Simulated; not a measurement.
# Calculated records

```cif
data_p
_symmetry_space_group_name_H-M 'P 1'
_symmetry_Int_Tables_number 1
_cell_length_a 4.3183
_cell_length_b 3.3065
_cell_length_c 44.9381
_cell_angle_alpha 90.000
_cell_angle_beta 90.000
_cell_angle_gamma 90.000
_cell_volume 641.66
loop_
_atom_site_label
_atom_site_type_symbol
_atom_site_fract_x
_atom_site_fract_y
_atom_site_fract_z
_atom_site_occupancy
P1 P 0.07934 0.00000 0.41947 1
P2 P 0.42277 0.50000 0.41948 1
P3 P 0.92348 0.00000 0.46720 1
P4 P 0.57857 0.50000 0.46721 1
P5 P 0.07652 0.50000 0.53280 1
P6 P 0.42143 0.00000 0.53279 1
P7 P 0.92066 0.50000 0.58053 1
P8 P 0.57723 0.00000 0.58052 1
_calc_subject 'The black phosphorene bilayer (AB) between two gates'
_calc_method 'plane-wave DFT, PBE-D3(BJ), built-in PAW (set soft_1); PAW set soft_1 (and 2 further levels or steps)'
_calc_program 'unnamed code'
_calc_settings_of_one_run 'cutoff 420 eV, 16×22×1 k-mesh, Fermi-Dirac occupations, smearing width 0.02585 eV, 2 layers, stack black phosphorene bilayer (AB), gates two, opposite, displacement field 0, PAW set soft 1, distance from the layer to a gate 5 Å'
_calc_cost '9 runs, 19 min in all on 4 threads of Arm Neoverse V1, shared host (the runs of this entry)'
_calc_gap_with_uncharged_gates '0.102 eV'
_calc_electrostatic_distance_between_the_gates '7.96 Å'
_calc_geometric_distance_between_the_gates '17.2 Å'
_calc_gap_at_3p62_v_nm '0.0825 eV'
```

[Logs are printed without paths, hosts, clocks, repeated set-up lines and the standing remarks that a program may print on its own settings, such as how far it seeks lower states.]

[Hosts, paths, dates, database ids (printed as entryN), source tags and the programs' standing remarks are cut or masked in the printed files.]

[Maps of the electrostatic potential energy from the program leave out the sawtooth potential of an applied field or a dipole correction, so their vacuum need not be flat; planar profiles and work functions include it.]
